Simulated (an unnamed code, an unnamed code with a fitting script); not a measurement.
# GaN (P6_3mc): converging an RPA energy, part 3 of 4

Wanted: convergence and cost of the RPA correlation energy of GaN (P6_3mc).

unnamed code; EXX+RPA on LDA, plane waves, norm-conserving pseudopotentials.

So far. Step 17 (Long-wave term, 4×4×2 mesh, cutoffs to 160 eV, 218 …): Extrapolated from these cutoffs, the correlation energy is -17.25 eV per atom (fit error 0.21); such a limit moves with the range of cutoffs.

The database entry behind the starting cell differs from later determinations by our own check (about 0.3 % short, ideal inner coordinate), so it need not match the best structure at ambient conditions.

In doubt: RPA on norm-conserving files with a d shell is listed as unsure, so the values of those runs are not to be relied on.

### 18. Response cutoff, 4×4×2 mesh, cutoffs to 340 eV, 644 empty bands

Contents of input.yaml:

```yaml
crystal:
  lattice:
    - [3.18, 0.0, 0.0]
    - [-1.59, 2.75396078, 0.0]
    - [0.0, 0.0, 5.166]
  atoms:
    - { symbol: Ga, position: [0.33333333, 0.66666667, 0.0] }
    - { symbol: Ga, position: [0.66666667, 0.33333333, 0.5] }
    - { symbol: "N", position: [0.33333333, 0.66666667, 0.375] }
    - { symbol: "N", position: [0.66666667, 0.33333333, 0.875] }
kpoints:
  mp_grid: { grid: [4, 4, 2] }
hamiltonian:
  xc: lda
  pseudopotentials: { kind: nc, xc_functional: pbe }
scf:
  occupations: { method: fixed }
  convergence: { dr2_threshold: 1.0e-09 }
output:
  rpa_energy:
    ecut_chi_ladder: [204, 238, 272, 306, 340]
    long_wavelength: optical_limit
    n_empty_bands: 644
basis:
  ecutwfc: 1240.0
  xc_grid: 3
```

Command:

```sh
> dft run input.yaml --threads 8 --pin off --max-ram 18432MiB --backend cpu --events-out ev --progress --plain --runs-dir out
```

The program printed:

```text
[...]
Crystal: 4 atoms, lattice volume = 45.242 Å³
Basis set: ecut = 1240 eV, 4499 PW (Γ), exchange–correlation on 120×120×180 points (27 copies of the dense FFT grid, shifted against one another)
Bands: 22, of which v1, the nominal top of the filled ones, is band 18 counted from 1 (17 counted from 0)
Symmetry: 12 space group operations
[...]
k-points: 8 of 32
[...]
( 0.0000,  0.2500,  0.5000)    0.83376     0.109448           0.107930   0.061058
    ( 0.2500,  0.2500,  0.0000)    0.98792     0.144257           0.142129   0.083609
    ( 0.0000,  0.5000,  0.0000)    1.14075     0.179714           0.176862   0.108224
    ( 0.2500,  0.2500,  0.5000)    1.16009     0.185891           0.182929   0.112527
  core–valence xc dropped  : E_EXX =     -3918.543722 eV   E_EXX+RPA =     -3995.099591 eV
  core–valence xc semilocal: E_EXX =     -4610.069185 eV   E_EXX+RPA =     -4686.625053 eV
[key lines of the parts left out:]
SCF converged after 9 iterations
Free energy (F): -4732.355988 eV
Fermi energy:    10.545975 eV
```

Run time: 3.6 min. Hardware: 8 threads of Arm Neoverse V2, shared host; peak memory 9.7 GiB.

Numbers from this step:

| Item | Value |
| --- | --- |
| exact exchange energy | -498.5875 eV |
| RPA correlation energy | -76.5559 eV |

Extrapolated from these cutoffs, the correlation energy is -19.14 eV per atom (fit error 0.04); such a limit moves with the range of cutoffs.

### 19. Response cutoff, 4×4×2 mesh, cutoffs to 340 eV, 676 empty bands, volume +5 %

Changes to input.yaml since step 18:

```diff
@@ -2,5 +2,5 @@
   lattice:
-    - [3.18, 0.0, 0.0]
-    - [-1.59, 2.75396078, 0.0]
-    - [0.0, 0.0, 5.166]
+    - [3.2321404147, 0.0, 0.0]
+    - [-1.6160702073, 2.7991157036, 0.0]
+    - [0.0, 0.0, 5.2507035793]
   atoms:
@@ -22,3 +22,3 @@
     long_wavelength: optical_limit
-    n_empty_bands: 644
+    n_empty_bands: 676
 basis:
```

The program printed:

```text
[...]
Crystal: 4 atoms, lattice volume = 47.504 Å³
Basis set: ecut = 1240 eV, 4711 PW (Γ), exchange–correlation on 120×120×192 points (27 copies of the dense FFT grid, shifted against one another)
Bands: 22, of which v1, the nominal top of the filled ones, is band 18 counted from 1 (17 counted from 0)
Symmetry: 12 space group operations
[...]
k-points: 8 of 32
[...]
( 0.0000,  0.2500,  0.5000)    0.82031     0.108562           0.107096   0.060191
    ( 0.2500,  0.2500,  0.0000)    0.97199     0.142963           0.140889   0.082418
    ( 0.0000,  0.5000,  0.0000)    1.12235     0.177903           0.175124   0.106672
    ( 0.2500,  0.2500,  0.5000)    1.14138     0.184053           0.181181   0.110913
  core–valence xc dropped  : E_EXX =     -3918.342349 eV   E_EXX+RPA =     -3995.029473 eV
  core–valence xc semilocal: E_EXX =     -4609.805062 eV   E_EXX+RPA =     -4686.492186 eV
[key lines of the parts left out:]
SCF converged after 9 iterations
Free energy (F): -4732.240737 eV
Fermi energy:    9.765767 eV
```

It took 4.3 min on 8 threads; peak memory 11 GiB.

This step gave:

| Quantity | Value |
| --- | --- |
| exact exchange energy | -496.5441 eV |
| RPA correlation energy | -76.6871 eV |

Extrapolated from these cutoffs, the correlation energy is -19.17 eV per atom (fit error 0.04); such a limit moves with the range of cutoffs.

### 20. Bands, 4×4×2 mesh, cutoffs to 160 eV, 502 empty bands

input.yaml, the sections that differ from step 19:

```yaml
crystal:
  lattice:
    - [3.18, 0.0, 0.0]
    - [-1.59, 2.75396078, 0.0]
    - [0.0, 0.0, 5.166]
  atoms:
    - { symbol: Ga, position: [0.33333333, 0.66666667, 0.0] }
    - { symbol: Ga, position: [0.66666667, 0.33333333, 0.5] }
    - { symbol: "N", position: [0.33333333, 0.66666667, 0.375] }
    - { symbol: "N", position: [0.66666667, 0.33333333, 0.875] }
output:
  rpa_energy:
    ecut_chi_ladder: [96, 112, 128, 144, 160]
    long_wavelength: optical_limit
    n_empty_bands: 502
# kpoints, hamiltonian, scf, basis: as in step 19
```

The program printed:

```text
[...]
Crystal: 4 atoms, lattice volume = 45.242 Å³
Basis set: ecut = 1240 eV, 4499 PW (Γ), exchange–correlation on 120×120×180 points (27 copies of the dense FFT grid, shifted against one another)
Bands: 22, of which v1, the nominal top of the filled ones, is band 18 counted from 1 (17 counted from 0)
Symmetry: 12 space group operations
[...]
k-points: 8 of 32
[...]
( 0.0000,  0.2500,  0.5000)    0.83376     0.109448           0.107056   0.061241
    ( 0.2500,  0.2500,  0.0000)    0.98792     0.144257           0.140884   0.083898
    ( 0.0000,  0.5000,  0.0000)    1.14075     0.179714           0.175197   0.108517
    ( 0.2500,  0.2500,  0.5000)    1.16009     0.185891           0.181218   0.112852
  core–valence xc dropped  : E_EXX =     -3918.543722 eV   E_EXX+RPA =     -3987.788453 eV
  core–valence xc semilocal: E_EXX =     -4610.069185 eV   E_EXX+RPA =     -4679.313915 eV
[key lines of the parts left out:]
SCF converged after 9 iterations
Free energy (F): -4732.355988 eV
Fermi energy:    10.545975 eV
```

The job ended after 62 s (8 threads; peak memory 6.7 GiB).

This step gave:

- exact exchange energy: -498.5875 eV
- RPA correlation energy: -69.2447 eV

Extrapolated from these cutoffs, the correlation energy is -17.31 eV per atom (fit error 0.21); such a limit moves with the range of cutoffs.

### 21. Bands, 4×4×2 mesh, cutoffs to 160 eV, 527 empty bands, volume +5 %

Changes to input.yaml since step 20:

```diff
@@ -2,5 +2,5 @@
   lattice:
-    - [3.18, 0.0, 0.0]
-    - [-1.59, 2.75396078, 0.0]
-    - [0.0, 0.0, 5.166]
+    - [3.2321404147, 0.0, 0.0]
+    - [-1.6160702073, 2.7991157036, 0.0]
+    - [0.0, 0.0, 5.2507035793]
   atoms:
@@ -22,3 +22,3 @@
     long_wavelength: optical_limit
-    n_empty_bands: 502
+    n_empty_bands: 527
 basis:
```

The program printed:

```text
[...]
Crystal: 4 atoms, lattice volume = 47.504 Å³
Basis set: ecut = 1240 eV, 4711 PW (Γ), exchange–correlation on 120×120×192 points (27 copies of the dense FFT grid, shifted against one another)
Bands: 22, of which v1, the nominal top of the filled ones, is band 18 counted from 1 (17 counted from 0)
Symmetry: 12 space group operations
[...]
k-points: 8 of 32
[...]
( 0.0000,  0.2500,  0.5000)    0.82031     0.108562           0.106260   0.060377
    ( 0.2500,  0.2500,  0.0000)    0.97199     0.142963           0.139747   0.082646
    ( 0.0000,  0.5000,  0.0000)    1.12235     0.177903           0.173596   0.106993
    ( 0.2500,  0.2500,  0.5000)    1.14138     0.184053           0.179578   0.111260
  core–valence xc dropped  : E_EXX =     -3918.342349 eV   E_EXX+RPA =     -3987.681396 eV
  core–valence xc semilocal: E_EXX =     -4609.805062 eV   E_EXX+RPA =     -4679.144109 eV
[key lines of the parts left out:]
SCF converged after 9 iterations
Free energy (F): -4732.240737 eV
Fermi energy:    9.765767 eV
```

Run time: 70 s. Hardware: 8 threads; peak memory 7.4 GiB; 8.2 min of CPU time.

This step gave:

| Quantity | Value |
| --- | --- |
| exact exchange energy | -496.5441 eV |
| RPA correlation energy | -69.3390 eV |

Extrapolated from these cutoffs, the correlation energy is -17.33 eV per atom (fit error 0.21); such a limit moves with the range of cutoffs.

### 22. Wavefunction cutoff, 4×4×2 mesh, cutoffs to 160 eV, 207 empty bands

input.yaml, the sections that differ from step 21:

```yaml
crystal:
  lattice:
    - [3.18, 0.0, 0.0]
    - [-1.59, 2.75396078, 0.0]
    - [0.0, 0.0, 5.166]
  atoms:
    - { symbol: Ga, position: [0.33333333, 0.66666667, 0.0] }
    - { symbol: Ga, position: [0.66666667, 0.33333333, 0.5] }
    - { symbol: "N", position: [0.33333333, 0.66666667, 0.375] }
    - { symbol: "N", position: [0.66666667, 0.33333333, 0.875] }
output:
  rpa_energy:
    ecut_chi_ladder: [96, 112, 128, 144, 160]
    long_wavelength: optical_limit
    n_empty_bands: 207
basis:
  ecutwfc: 868
  xc_grid: 3
# kpoints, hamiltonian, scf: as in step 21
```

The program printed:

```text
Warning: basis.ecutwfc = 868 eV is below the records' recommended 1240 eV, and the density's cutoff is lower with it unless basis.ecutrho_ratio is high enough to keep the records' density cutoff: compare with a run at a higher cutoff
[...]
Crystal: 4 atoms, lattice volume = 45.242 Å³
Basis set: ecut = 868 eV, 2635 PW (Γ), exchange–correlation on 96×96×150 points (27 copies of the dense FFT grid, shifted against one another)
[...]
( 0.0000,  0.2500,  0.5000)    0.83376     0.109551           0.102118   0.061300
    ( 0.2500,  0.2500,  0.0000)    0.98792     0.144374           0.133893   0.083975
    ( 0.0000,  0.5000,  0.0000)    1.14075     0.179838           0.165842   0.108613
    ( 0.2500,  0.2500,  0.5000)    1.16009     0.186019           0.171563   0.112950
  core–valence xc dropped  : E_EXX =     -3918.231562 eV   E_EXX+RPA =     -3987.215185 eV
  core–valence xc semilocal: E_EXX =     -4609.219621 eV   E_EXX+RPA =     -4678.203245 eV
[key lines of the parts left out:]
SCF converged after 9 iterations
Free energy (F): -4731.599007 eV
Fermi energy:    10.554940 eV
```

Wall time 19 s (8 threads); peak memory 1.7 GiB.

This step gave:

```
exact exchange energy  : -498.5962 eV
RPA correlation energy : -68.9836 eV
```

Extrapolated from these cutoffs, the correlation energy is -17.25 eV per atom (fit error 0.21); such a limit moves with the range of cutoffs.

### 23. Wavefunction cutoff, 4×4×2 mesh, cutoffs to 160 eV, 218 empty bands, volume +5 %

Changes to input.yaml since step 22:

```diff
@@ -2,5 +2,5 @@
   lattice:
-    - [3.18, 0.0, 0.0]
-    - [-1.59, 2.75396078, 0.0]
-    - [0.0, 0.0, 5.166]
+    - [3.2321404147, 0.0, 0.0]
+    - [-1.6160702073, 2.7991157036, 0.0]
+    - [0.0, 0.0, 5.2507035793]
   atoms:
@@ -22,3 +22,3 @@
     long_wavelength: optical_limit
-    n_empty_bands: 207
+    n_empty_bands: 218
 basis:
```

The program printed:

```text
[...]
Crystal: 4 atoms, lattice volume = 47.504 Å³
Basis set: ecut = 868 eV, 2779 PW (Γ), exchange–correlation on 96×96×162 points (27 copies of the dense FFT grid, shifted against one another)
Bands: 22, of which v1, the nominal top of the filled ones, is band 18 counted from 1 (17 counted from 0)
Symmetry: 12 space group operations
[...]
k-points: 8 of 32
[...]
( 0.0000,  0.2500,  0.5000)    0.82031     0.108662           0.101575   0.060434
    ( 0.2500,  0.2500,  0.0000)    0.97199     0.143078           0.133060   0.082721
    ( 0.0000,  0.5000,  0.0000)    1.12235     0.178024           0.164646   0.107087
    ( 0.2500,  0.2500,  0.5000)    1.14138     0.184179           0.170379   0.111356
  core–valence xc dropped  : E_EXX =     -3918.026249 eV   E_EXX+RPA =     -3987.106971 eV
  core–valence xc semilocal: E_EXX =     -4608.943255 eV   E_EXX+RPA =     -4678.023978 eV
[key lines of the parts left out:]
SCF converged after 9 iterations
Free energy (F): -4731.472532 eV
Fermi energy:    9.768597 eV
```

It took 22 s on 8 threads; peak memory 1.8 GiB.

This step gave:

```yaml
exact_exchange_energy: -496.5502 eV
rpa_correlation_energy: -69.0807 eV
```

Extrapolated from these cutoffs, the correlation energy is -17.27 eV per atom (fit error 0.21); such a limit moves with the range of cutoffs.

### 24. Pair-density box, 4×4×2 mesh, cutoffs to 160 eV, 207 empty bands

input.yaml, the sections that differ from step 23:

```yaml
crystal:
  lattice:
    - [3.18, 0.0, 0.0]
    - [-1.59, 2.75396078, 0.0]
    - [0.0, 0.0, 5.166]
  atoms:
    - { symbol: Ga, position: [0.33333333, 0.66666667, 0.0] }
    - { symbol: Ga, position: [0.66666667, 0.33333333, 0.5] }
    - { symbol: "N", position: [0.33333333, 0.66666667, 0.375] }
    - { symbol: "N", position: [0.66666667, 0.33333333, 0.875] }
output:
  rpa_energy:
    ecut_chi_ladder: [96, 112, 128, 144, 160]
    long_wavelength: optical_limit
    n_empty_bands: 207
    ecutfock_ratio: 2
basis:
  ecutwfc: 1240.0
  xc_grid: 3
# kpoints, hamiltonian, scf: as in step 23
```

The program printed:

```text
[...]
Crystal: 4 atoms, lattice volume = 45.242 Å³
Basis set: ecut = 1240 eV, 4499 PW (Γ), exchange–correlation on 120×120×180 points (27 copies of the dense FFT grid, shifted against one another)
Bands: 22, of which v1, the nominal top of the filled ones, is band 18 counted from 1 (17 counted from 0)
Symmetry: 12 space group operations
[...]
k-points: 8 of 32
[...]
( 0.0000,  0.2500,  0.5000)    0.83376     0.109448           0.102092   0.061247
    ( 0.2500,  0.2500,  0.0000)    0.98792     0.144257           0.133873   0.083907
    ( 0.0000,  0.5000,  0.0000)    1.14075     0.179714           0.165844   0.108528
    ( 0.2500,  0.2500,  0.5000)    1.16009     0.185891           0.171569   0.112863
  core–valence xc dropped  : E_EXX =     -3918.543722 eV   E_EXX+RPA =     -3987.650326 eV
  core–valence xc semilocal: E_EXX =     -4610.069185 eV   E_EXX+RPA =     -4679.175788 eV
[key lines of the parts left out:]
SCF converged after 9 iterations
Free energy (F): -4732.355988 eV
Fermi energy:    10.545975 eV
```

Elapsed: 23 s, on 8 threads; peak memory 2.3 GiB.

This step gave:

```
exact exchange energy  : -498.5875 eV
RPA correlation energy : -69.1066 eV
```

Extrapolated from these cutoffs, the correlation energy is -17.28 eV per atom (fit error 0.21); such a limit moves with the range of cutoffs.

### 25. Pair-density box, 4×4×2 mesh, cutoffs to 160 eV, 218 empty bands, volume +5 %

Changes to input.yaml since step 24:

```diff
@@ -2,5 +2,5 @@
   lattice:
-    - [3.18, 0.0, 0.0]
-    - [-1.59, 2.75396078, 0.0]
-    - [0.0, 0.0, 5.166]
+    - [3.2321404147, 0.0, 0.0]
+    - [-1.6160702073, 2.7991157036, 0.0]
+    - [0.0, 0.0, 5.2507035793]
   atoms:
@@ -22,3 +22,3 @@
     long_wavelength: optical_limit
-    n_empty_bands: 207
+    n_empty_bands: 218
     ecutfock_ratio: 2
```

The program printed:

```text
[...]
Crystal: 4 atoms, lattice volume = 47.504 Å³
Basis set: ecut = 1240 eV, 4711 PW (Γ), exchange–correlation on 120×120×192 points (27 copies of the dense FFT grid, shifted against one another)
Bands: 22, of which v1, the nominal top of the filled ones, is band 18 counted from 1 (17 counted from 0)
Symmetry: 12 space group operations
[...]
k-points: 8 of 32
[...]
( 0.0000,  0.2500,  0.5000)    0.82031     0.108562           0.101548   0.060382
    ( 0.2500,  0.2500,  0.0000)    0.97199     0.142963           0.133041   0.082654
    ( 0.0000,  0.5000,  0.0000)    1.12235     0.177903           0.164650   0.107004
    ( 0.2500,  0.2500,  0.5000)    1.14138     0.184053           0.170382   0.111271
  core–valence xc dropped  : E_EXX =     -3918.342349 eV   E_EXX+RPA =     -3987.547146 eV
  core–valence xc semilocal: E_EXX =     -4609.805062 eV   E_EXX+RPA =     -4679.009859 eV
[key lines of the parts left out:]
SCF converged after 9 iterations
Free energy (F): -4732.240737 eV
Fermi energy:    9.765767 eV
```

Elapsed: 26 s, on 8 threads; peak memory 2.5 GiB; 3 min of CPU time.

Numbers from this step:

```
exact exchange energy  : -496.5441 eV
RPA correlation energy : -69.2048 eV
```

Extrapolated from these cutoffs, the correlation energy is -17.30 eV per atom (fit error 0.21); such a limit moves with the range of cutoffs.

### 26. k mesh, 6×6×3 mesh, cutoffs to 160 eV, 207 empty bands

input.yaml, the sections that differ from step 25:

```yaml
crystal:
  lattice:
    - [3.18, 0.0, 0.0]
    - [-1.59, 2.75396078, 0.0]
    - [0.0, 0.0, 5.166]
  atoms:
    - { symbol: Ga, position: [0.33333333, 0.66666667, 0.0] }
    - { symbol: Ga, position: [0.66666667, 0.33333333, 0.5] }
    - { symbol: "N", position: [0.33333333, 0.66666667, 0.375] }
    - { symbol: "N", position: [0.66666667, 0.33333333, 0.875] }
kpoints:
  mp_grid: { grid: [6, 6, 3] }
output:
  rpa_energy:
    ecut_chi_ladder: [96, 112, 128, 144, 160]
    long_wavelength: optical_limit
    n_empty_bands: 207
# hamiltonian, scf, basis: as in step 25
```

The program printed:

```text
[...]
Crystal: 4 atoms, lattice volume = 45.242 Å³
Basis set: ecut = 1240 eV, 4499 PW (Γ), exchange–correlation on 120×120×180 points (27 copies of the dense FFT grid, shifted against one another)
Bands: 22, of which v1, the nominal top of the filled ones, is band 18 counted from 1 (17 counted from 0)
Symmetry: 12 space group operations
[...]
k-points: 14 of 108 (time reversal used)
[...]
( 0.0000,  0.1667,  0.3333)    0.55584     0.054263           0.051008   0.028104
    ( 0.1667,  0.1667,  0.0000)    0.65861     0.072989           0.068410   0.038940
    ( 0.0000,  0.3333,  0.0000)    0.76050     0.093148           0.087037   0.051188
    ( 0.1667,  0.1667,  0.3333)    0.77339     0.096604           0.090287   0.053130
  core–valence xc dropped  : E_EXX =     -3918.565342 eV   E_EXX+RPA =     -3987.631060 eV
  core–valence xc semilocal: E_EXX =     -4610.082625 eV   E_EXX+RPA =     -4679.148342 eV
[key lines of the parts left out:]
SCF converged after 9 iterations
Free energy (F): -4732.420826 eV
Fermi energy:    10.523491 eV
```

Run time: 1.7 min. Hardware: 8 threads; peak memory 2.4 GiB.

This step gave:

| Property | Result |
| --- | --- |
| exact exchange energy | -498.4727 eV |
| RPA correlation energy | -69.0657 eV |

Extrapolated from these cutoffs, the correlation energy is -17.27 eV per atom (fit error 0.22); such a limit moves with the range of cutoffs.

### 27. k mesh, 6×6×3 mesh, cutoffs to 160 eV, 218 empty bands, volume +5 %

Changes to input.yaml since step 26:

```diff
@@ -2,5 +2,5 @@
   lattice:
-    - [3.18, 0.0, 0.0]
-    - [-1.59, 2.75396078, 0.0]
-    - [0.0, 0.0, 5.166]
+    - [3.2321404147, 0.0, 0.0]
+    - [-1.6160702073, 2.7991157036, 0.0]
+    - [0.0, 0.0, 5.2507035793]
   atoms:
@@ -22,3 +22,3 @@
     long_wavelength: optical_limit
-    n_empty_bands: 207
+    n_empty_bands: 218
 basis:
```

The program printed:

```text
[...]
Crystal: 4 atoms, lattice volume = 47.504 Å³
Basis set: ecut = 1240 eV, 4711 PW (Γ), exchange–correlation on 120×120×192 points (27 copies of the dense FFT grid, shifted against one another)
Bands: 22, of which v1, the nominal top of the filled ones, is band 18 counted from 1 (17 counted from 0)
Symmetry: 12 space group operations
[...]
k-points: 14 of 108 (time reversal used)
[...]
( 0.0000,  0.1667,  0.3333)    0.54687     0.053947           0.050822   0.027705
    ( 0.1667,  0.1667,  0.0000)    0.64799     0.072494           0.068101   0.038379
    ( 0.0000,  0.3333,  0.0000)    0.74823     0.092424           0.086561   0.050464
    ( 0.1667,  0.1667,  0.3333)    0.76092     0.095871           0.089809   0.052359
  core–valence xc dropped  : E_EXX =     -3918.362882 eV   E_EXX+RPA =     -3987.539715 eV
  core–valence xc semilocal: E_EXX =     -4609.817284 eV   E_EXX+RPA =     -4678.994118 eV
[key lines of the parts left out:]
SCF converged after 9 iterations
Free energy (F): -4732.306858 eV
Fermi energy:    9.742750 eV
```

Elapsed: 1.9 min, on 8 threads; peak memory 2.6 GiB; 14 min of CPU time.

This step gave:

```
exact exchange energy  : -496.4262 eV
RPA correlation energy : -69.1768 eV
```

Extrapolated from these cutoffs, the correlation energy is -17.29 eV per atom (fit error 0.21); such a limit moves with the range of cutoffs.

(Part 3 of 4 ends here.)

[Paths, hosts, dates, memory and timing lines, banners, echoed tables and standing remarks are left out of the program output.]

[Logs are printed without paths, hosts, clocks, repeated set-up lines and the standing remarks that a program may print on its own settings, such as how far it seeks lower states.]

[Runs of the session that timed out or met a known fault of the program may be left out.]

[Hosts, paths, dates, database ids (printed as entryN), source tags and the programs' standing remarks are cut or masked in the printed files.]
